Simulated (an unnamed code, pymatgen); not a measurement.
**From a powder pattern to the unit cell**

A single-phase powder gives the lines below with Cu Kα (mean) X-rays, λ = 1.54184 Å. It contains Cd, Zn and Al. Its calculated density is 6.31 g/cm³.

The pattern is calculated, not measured: kinematic powder X-ray diffraction, neutral independent atoms without anomalous dispersion, Lorentz-polarisation factor of an unpolarised beam without monochromator (pymatgen; no thermal factor). Listed are lines of intensity 0.5 or more between 5° and 60°, the first 28.

```csv
2θ (°),I
18.408,10.0
22.375,0.8
23.091,0.7
25.374,3.4
26.393,18.2
31.531,8.9
34.573,100.0
35.160,37.8
37.314,6.3
37.493,66.4
39.538,18.1
42.965,35.2
43.055,34.2
43.857,1.1
45.347,10.4
45.665,14.1
47.193,1.8
50.638,0.9
52.113,4.3
52.203,2.7
53.096,1.4
53.931,1.6
54.334,3.6
54.672,4.7
55.741,1.4
57.351,0.6
57.725,9.0
58.263,3.2
```

**Task.** Index the lines, give the cell and say what the absences tell of the space group.

The lines index on orthorhombic axes, where 1/d² = h²/a² + k²/b² + l²/c². Least squares over the listed lines gives 1/a² = 0.056641, 1/b² = 0.010762 and 1/c² = 0.020291 Å⁻².

```
2θ (°)  1/d² obs  hkl  1/d² calc
18.408   0.04305  020    0.04305
22.375   0.06334  021    0.06334
23.091   0.06740  110    0.06740
25.374   0.08116  002    0.08116
26.393   0.08769  111    0.08769
31.531   0.12421  022    0.12421
34.573   0.14857  112    0.14857
35.160   0.15350  130    0.15350
37.314   0.17219  040    0.17219
37.493   0.17379  131    0.17379
39.538   0.19249  041    0.19248
42.965   0.22566  023    0.22567
43.055   0.22656  200    0.22656
43.857   0.23466  132    0.23466
```

(The table shows the first 14 lines; the rest index alike.) Cell: a = 4.2018 Å, b = 9.6395 Å, c = 7.0202 Å; volume 284.3 Å³. The axes may be named in another order, which changes the symbols below.

All indices obey h+k=2n, so the lattice is C-centred (C). Further conditions: h0l: l=2n (conditions on zones mark glide planes, those on rows screw axes). Absences alone leave Cmc2_1, C2cm and Cmcm; intensities must choose among them.

The cell's mass is ρV/1.6605 = 1081 u, which 4 × AlZn2Cd (270.21 u each) matches.

The pattern was computed from this structure, AlZn₂Cd, Cmcm (no. 63):

| site | atom | x | y | z |
| --- | --- | --- | --- | --- |
| 4c | Cd | 1/2 | 0.4438 | 3/4 |
| 8f | Zn | 0 | 0.3705 | 0.0645 |
| 4c | Al | 0 | 0.2353 | 3/4 |

The structure is made up (other elements in a known structure type) and was relaxed with DFT (r2SCAN) in that symmetry; it need not be stable.

Wall times of the underlying runs (AlZn2Cd), all on 4 threads of Arm Neoverse V1, shared host:

| program | run | level | atoms | k-mesh | cutoff | wall time |
| --- | --- | --- | --- | --- | --- | --- |
| pymatgen | X-ray powder pattern | – | – | – | – | 1.4 s |
| unnamed code | cell relaxation | r2SCAN | 8 | 7×7×4 | 500 eV | 1.9 min |

[Logs are printed without paths, hosts, clocks, repeated set-up lines and the standing remarks that a program may print on its own settings, such as how far it seeks lower states.]

[A formula made up here can match a known compound.]
